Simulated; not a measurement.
## 1T-SnSeTe monolayer in a perpendicular field

What dipole does a perpendicular field induce in the 1T-SnSeTe monolayer? A positive field points along +c.

Method: plane-wave DFT, PBE-D3(BJ), built-in PAW.

Most raw output is cut from this account.

## (1) Starting point

The cell holds 3 atoms: 1 Te, 1 Sn and 1 Se. Cell: a = 3.827 Å, b = 3.827 Å, c = 36.171 Å, α = 90.0°, β = 90.0°, γ = 120.0°. Vacuum lies along c.

## (2) Relaxation

The starting cell is a guess, so the in-plane lattice and the atoms are relaxed first, with the slab cut off from its images along the normal.

input.yaml

```yaml
crystal:
  lattice:
    - [3.8272765, 0.0, 0.0]
    - [-1.91363825, 3.3145186763, 0.0]
    - [0.0, 0.0, 36.1705878243]
  atoms:
    - { symbol: Te, position: [0.6666666667, 0.3333333333, 0.4644657721] }
    - { symbol: Sn, position: [0.0, 0.0, 0.5049578579] }
    - { symbol: Se, position: [0.3333333333, 0.6666666667, 0.5355342279] }
  periodic: [true, true, false]
kpoints:
  mp_grid: { grid: [12, 12, 1] }
hamiltonian:
  xc: pbe
  dispersion: d3bj
scf:
  occupations: { method: fermi_dirac, width: 0.05 }
  convergence: { dr2_threshold: 1.0e-09 }
relax:
  f_tol: 0.004
  max_steps: 90
  cell: {}
output:
  write_potential: true
  write_density: true
  volumetric_format: npy
```

Command:

```
dft run input.yaml --threads 2 --pin off --max-ram 3072MiB --backend cpu --events-out ev --progress --plain --runs-dir out
```

Elapsed: 1.7 min, on 2 threads of Arm Neoverse V2, shared host; peak memory 0.76 GiB.

Relaxation path:

```csv
step,energy less that of the first step (eV),largest force component (eV/Å),volume (Å³)
1,0.0000,5.3673,458.84
2,-1.6696,3.0782,466.54
3,-2.2714,0.7502,466.53
4,-2.2937,0.5749,471.37
5,-2.3423,0.2670,478.46
6,-2.3475,0.1033,484.42
7,-2.3486,0.0240,484.65
8,-2.3487,0.0041,485.21
9,-2.3486,0.0019,485.30
10*,-2.3497,0.0017,485.30
```

Relaxation steps marked * repeat the geometry before them on a plane-wave basis chosen anew for their cell, so energy and pressure can jump there.

Forces are held to the 6 operations that the run works with; a distortion that breaks them can't arise in this run.

```csv
cell as run,before,after,change
a (Å),3.827,3.936,+2.8 %
b (Å),3.827,3.936,+2.8 %
```

The atoms that moved most (Å, along periodic axes as changes of fractional coordinates times the final cell, across vacuum about the mean position):

```csv
atom,dx,dy,dz,length
Se3,0.000,0.000,0.437,0.437
Te1,0.000,0.000,-0.415,0.415
Sn2,0.000,0.000,-0.022,0.022
```

Final coordinates:

```xyz
3
Lattice="3.9361 0.0000 0.0000 -1.9680 3.4087 0.0000 0.0000 0.0000 36.1706" Properties=species:S:1:pos:R:3
Te    1.9680    1.1362   16.3852
Sn    0.0000    0.0000   18.2424
Se    0.0000    2.2725   19.8076
```

This step gave:

* energy at zero smearing: -18474.5827 eV

The lattice constant a goes from 3.827 to 3.936 Å.

## (3) Atoms held, field 0

A sawtooth potential applies the field, turning back in the middle of the vacuum. With the dipole correction the typed value is the field outside the slab. The induced dipole is small, so the SCF threshold is tight.

The cell differs from the one that the last finished run ended in (c 36.171 → 21.422 Å).

input.yaml

```yaml
crystal:
  lattice:
    - [3.9360807403, 0.0, 0.0]
    - [-1.9680403702, 3.4087459125, 0.0]
    - [0.0, 0.0, 21.4224475905]
  atoms:
    - { symbol: Te, position: [0.6666666667, 0.3333333333, 0.4201200615] }
    - { symbol: Sn, position: [0.0, 0.0, 0.5068123046] }
    - { symbol: Se, position: [0.3333333333, 0.6666666667, 0.5798799385] }
kpoints:
  mp_grid: { grid: [12, 12, 1] }
  band_path:
    path: [[0, 0, 0], [0.5, 0, 0], [0.33333333, 0.33333333, 0], [0, 0, 0]]
    npoints: 16
hamiltonian:
  xc: pbe
  dispersion: d3bj
scf:
  occupations: { method: fermi_dirac, width: 0.02585 }
  convergence: { dr2_threshold: 1.0e-10 }
efield:
  axis: 3
  dipole_correction: true
  ramp_position: 0.97
  ramp_width: 0.06
  amplitude: 0
output:
  dos: { projected: true, e_range: [-6, 5] }
  write_potential: true
  write_density: true
  volumetric_format: npy
  elf: true
```

It took 14 s on 2 threads; peak memory 0.6 GiB; 27 s of CPU time.

Numbers from this step:

| Property | Result |
| --- | --- |
| energy at zero smearing | -18474.5843 eV |
| work function, upper face | 5.306 eV |
| work function, lower face | 4.938 eV |
| dipole along the normal | -0.02727 e·Å |
| step between the vacuum levels | 0.3678 eV |

Running mean over a fixed 2.5 Å (it still follows the layers) of the planar mean; the ramp of the sawtooth is left out. Table of electron's electrostatic potential energy less the Fermi level by z:

```
z (Å)  electron's electrostatic potential energy less the Fermi level (eV)
  3.0                                                                 4.94
  3.5                                                                 4.94
  4.0                                                                 4.94
  4.5                                                                 4.94
  5.0                                                                 4.93
  5.5                                                                 4.92
  6.0                                                                 4.88
  6.5                                                                 4.70
  7.0                                                                 3.98
  7.5                                                                 2.81
  8.0                                                                 1.97
  8.5                                                                0.578
  9.0                                                               -0.869
  9.5                                                                -1.64
 10.0                                                                -1.77
 10.5                                                                -2.69
 11.0                                                                -2.95
 11.5                                                                -2.74
 12.0                                                                -2.28
 12.5                                                                -1.27
 13.0                                                                0.482
 13.5                                                                 2.21
 14.0                                                                 3.70
 14.5                                                                 4.82
 15.0                                                                 5.20
 15.5                                                                 5.28
 16.0                                                                 5.30
 16.5                                                                 5.30
 17.0                                                                 5.31
 17.5                                                                 5.31
 18.0                                                                 5.31
```

The density of states has structure finer than the step of the table below, so its rows give means over 0.2 eV, whole bins alone (the curve runs from -6 to 1.99 eV). Peaks (eV: height): -2.91: 5.41, -1.84: 3.25, -1.64: 4.66, -1.34: 14.8, -1.23: 4.32, 0.73: 5.01, 1.36: 3.04.

Density of states against energy, zero at the Fermi level; means over each step:

energy (eV), density of states (states/eV a cell) and a bar:
```
     -5.0        0.0 
     -4.8        0.3 ##
     -4.6        1.5 ########
     -4.4        1.9 #########
     -4.2        1.9 #########
     -4.0        0.9 ####
     -3.8        1.5 ########
     -3.6        1.5 ########
     -3.4        1.9 ##########
     -3.2        2.1 ###########
     -3.0        3.3 #################
     -2.8        2.9 ###############
     -2.6        2.4 ############
     -2.4        1.7 #########
     -2.2        1.5 #######
     -2.0        1.3 #######
     -1.8        2.7 ##############
     -1.6        3.2 ################
     -1.4        5.9 ##############################
     -1.2        2.3 ############
     -1.0        2.4 ############
     -0.8        2.2 ###########
     -0.6        1.8 #########
     -0.4        1.2 ######
     -0.2        0.9 ####
      0.0        1.3 ######
      0.2        0.9 #####
      0.4        1.0 #####
      0.6        1.5 ########
      0.8        2.2 ###########
      1.0        1.5 #######
      1.2        1.3 #######
      1.4        1.2 ######
      1.6        0.0
```

Projected DOS per atom over height of the atomic layer and energy from the Fermi level. Layers: Te Sn Se from below.

Ten even steps from '_' (0.00 states/eV) to '@' (2.17 states/eV), each cell a mean:
```
______
......
..::::
--::::
......
::__..
--__..
**__::
**__==
@@..@@
==..++
....--
::::==
==--**
::::--
..::::
....::
::--::
......
______
______
______
```
Columns: height of the atomic layer (Å) from 9 to 12.4 (not evenly spaced); rows upwards: energy from the Fermi level (eV) from -5.96 to 1.96.

Electronic bands along the path, in eV, zero at the Fermi level:

```
  point  band 20  band 21  band 22  band 23  band 24  band 25  band 26  band 27
      Γ    -1.19    -1.19     0.13     0.13     0.73     2.82     3.63     3.63
halfway    -2.34    -2.02    -1.46    -0.27     0.93     3.22     4.44     4.49
      M    -2.87    -2.60    -1.36    -0.62    -0.17     3.26     4.02     4.48
halfway    -3.47    -3.02    -1.43    -1.26     0.56     3.95     4.22     4.43
      K    -3.93    -3.75    -1.58    -1.29     0.69     3.82     4.34     5.15
halfway    -3.22    -2.01    -1.44    -0.88     1.30     3.67     3.96     4.74
      Γ    -1.19    -1.19     0.13     0.13     0.73     2.82     3.63     3.63
```

ELF in the ca plane at fractional y = 0.000, with atoms of Sn within 0.2 Å of it. It is the smooth field of the valence electrons, not physical close to the nuclei.

Ten even steps from '0' (0.00) to '9' (0.72), each cell a mean:
```
00000000000000000001233200133200000000000000
00000000000000001123444332334321000000000000
00000000000000124677776433456664310000000000
00000000000000247998887433478998641000000000
00000000000001368998787412479999852100000000
00000000000001258998887422478999752000000000
00000000000000136788886433467887521000000000
00000000000000012345555433345432100000000000
00000000000000000011244311233210000000000000
00000000000000000000133200133100000000000000
```
Columns run along c (16.0 Å, from fractional 0.09 to 0.84 of the cell), rows up along a (3.9 Å). Atoms in or near the plane, at fractional coordinates: Sn at (0.51, 0.00).

Valence density in the ca plane at fractional y = 0.000, with atoms of Sn within 0.2 Å of it. It is the smooth field of the valence electrons, not physical close to the nuclei.

Values in units of 1e0 e/Å³, 6 rows by 16 columns, each cell a mean:
```
0.0 0.0 0.0 0.0 0.0 0.1 1.2 5.3 0.4 0.0 0.0 0.0 0.0 0.0 0.0 0.0
0.0 0.0 0.0 0.0 0.1 0.2 0.3 0.4 0.2 0.1 0.0 0.0 0.0 0.0 0.0 0.0
0.0 0.0 0.0 0.0 0.1 0.3 0.2 0.1 0.3 0.2 0.0 0.0 0.0 0.0 0.0 0.0
0.0 0.0 0.0 0.0 0.1 0.3 0.2 0.2 0.2 0.2 0.0 0.0 0.0 0.0 0.0 0.0
0.0 0.0 0.0 0.0 0.0 0.1 0.4 1.0 0.2 0.1 0.0 0.0 0.0 0.0 0.0 0.0
0.0 0.0 0.0 0.0 0.0 0.1 1.7 8.1 0.5 0.0 0.0 0.0 0.0 0.0 0.0 0.0
```
Columns run along c (16.0 Å, from fractional 0.17 to 0.92 of the cell), rows up along a (3.9 Å). Atoms in or near the plane, at fractional coordinates: Sn at (0.51, 0.00).

Electrostatic potential energy in the ca plane at fractional y = 0.000, with atoms of Sn within 0.2 Å of it. With pseudopotentials it is smooth inside the atoms' cores, unlike the true potential.

Ten even steps from '0' (-14 eV) to '9' (4 eV), each cell a mean:
```
99999999999999986119950479999999999999999999
99999999999999887400101689999999999999999999
99999999999998777642236788999999999999999999
99999999999987556777777777899999999999999999
99999999999986435788887666899999999999999999
99999999999986445788887667899999999999999999
99999999999987667765567778899999999999999999
99999999999998887520004788999999999999999999
99999999999999886205620589999999999999999999
99999999999999986139970379999999999999999999
```
Columns run along c (16.0 Å, from fractional 0.17 to 0.92 of the cell; values clipped at the 3rd and 97th percentile), rows up along a (3.9 Å). Atoms in or near the plane, at fractional coordinates: Sn at (0.51, 0.00).

The work function of the upper face is 5.31 eV.

## (4) Single point, field 0.1 V/Å

Changes to input.yaml since step 3:

```diff
@@ -25,5 +25,4 @@
   ramp_width: 0.06
-  amplitude: 0
+  amplitude: 0.1
 output:
-  dos: { projected: true, e_range: [-6, 5] }
   write_potential: true
@@ -31,2 +30 @@
   volumetric_format: npy
-  elf: true
```

Elapsed: 15 s, on 2 threads; peak memory 0.55 GiB.

The dipole is 0.0156 e·Å, 0.0429 e·Å from its value without field.

## (5) Atoms held, field -0.1 V/Å

Changes to input.yaml since step 4:

```diff
@@ -25,3 +25,3 @@
   ramp_width: 0.06
-  amplitude: 0.1
+  amplitude: -0.1
 output:
```

Elapsed: 14 s, on 2 threads; peak memory 0.55 GiB.

The dipole is -0.0702 e·Å, -0.0429 e·Å from its value without field.

## (6) Response, atoms held

This step: plane-wave DFT, PBE-D3(BJ), built-in PAW; response to a field along the normal, atoms held.

The dipoles give the slope, and the difference of two potentials shows where the field is screened.

Numbers from this step:

* equivalent conductor thickness p/(ε₀AE): 5.786 Å
* distance between the outer atoms: 3.422 Å

The dipole of the cell by applied field:

| applied field (V/Å) | dipole of the cell (e·Å) |
| --- | --- |
| -0.1000 | -0.0702 |
| 0.0000 | -0.0273 |
| 0.1000 | 0.0156 |

Local field over the applied field, running mean. From the potentials at -0.1 and 0.1 V/Å; running mean over 2.5 Å. Local field over applied field against z:

z (Å), local field over applied field and a bar:
```
      4.5      0.997 ##############################
      5.0      0.992 ##############################
      5.5      0.979 #############################
      6.0      0.944 ############################
      6.5      0.868 ##########################
      7.0      0.736 ######################
      7.5      0.567 #################
      8.0      0.389 ###########
      8.5      0.221 ######
      9.0      0.096 ##
      9.5      0.041 
     10.0      0.029 
     10.5      0.026 
     11.0      0.032 
     11.5      0.052 #
     12.0      0.086 ##
     12.5      0.173 #####
     13.0      0.322 #########
     13.5      0.499 ###############
     14.0      0.675 ####################
     14.5      0.825 #########################
     15.0      0.924 ############################
     15.5      0.971 #############################
     16.0      0.990 ##############################
     16.5      0.997 ##############################
     17.0      0.999 ##############################
```

Electrons, planar mean, per unit field. Table of induced electron density by z:

z (Å), induced electron density (e/Å³ per V/Å) and a bar from the least value:
```
      4.5    0.00001 ################
      5.0    0.00003 ################
      5.5    0.00010 ################
      6.0    0.00028 #################
      6.5    0.00071 ###################
      7.0    0.00163 #######################
      7.5    0.00300 #############################
      8.0    0.00318 ##############################
      8.5    0.00125 #####################
      9.0    0.00074 ###################
      9.5    0.00053 ##################
     10.0   -0.00069 ############
     10.5   -0.00068 #############
     11.0    0.00036 #################
     11.5    0.00065 ###################
     12.0   -0.00055 #############
     12.5   -0.00100 ###########
     13.0   -0.00236 #####
     13.5   -0.00345 
     14.0   -0.00220 ######
     14.5   -0.00098 ###########
     15.0   -0.00038 ##############
     15.5   -0.00014 ###############
     16.0   -0.00005 ###############
     16.5   -0.00001 ################
     17.0    0.00000 ################
```

By hand: between -0.1 and 0.1 V/Å the dipole changes by 0.08580 e·Å, a slope of 0.4290 e·Å²/V. A perfect conductor of thickness t has p = ε₀AEt, so t = 180.95 × 0.4290 / 13.417 = 5.79 Å (e/ε₀ = 180.95 V·Å, A in Å²).

The induced dipole is that of a conductor 5.79 Å thick.

## (7) Summary of results

* gap without field: none
* work function, upper face: 5.31 eV
* step between the vacuum levels: 0.368 eV
* equivalent conductor thickness, atoms held: 5.79 Å

**Reading.** The induced dipole equals that of a perfect conductor 5.79 Å thick, while the outer atoms lie 3.42 Å apart. The two faces differ: the vacuum level above lies 0.37 eV higher than the one below. There is no gap over 0.03 eV, with or without the field. Spin-orbit coupling is left out, which matters for the bands of elements this heavy.

[Logs are printed without paths, hosts, clocks, repeated set-up lines and the standing remarks that a program may print on its own settings, such as how far it seeks lower states.]

[Hosts, paths, dates, database ids (printed as entryN), source tags and the programs' standing remarks are cut or masked in the printed files.]

[Maps of the electrostatic potential energy from the program leave out the sawtooth potential of an applied field or a dipole correction, so their vacuum need not be flat; planar profiles and work functions include it.]

[The density of states shown here was stored with 400 of the rows of the run's finer table, so its peaks can read low, often by over a quarter, or be missed, and its means over a window can be off by a tenth or more.]
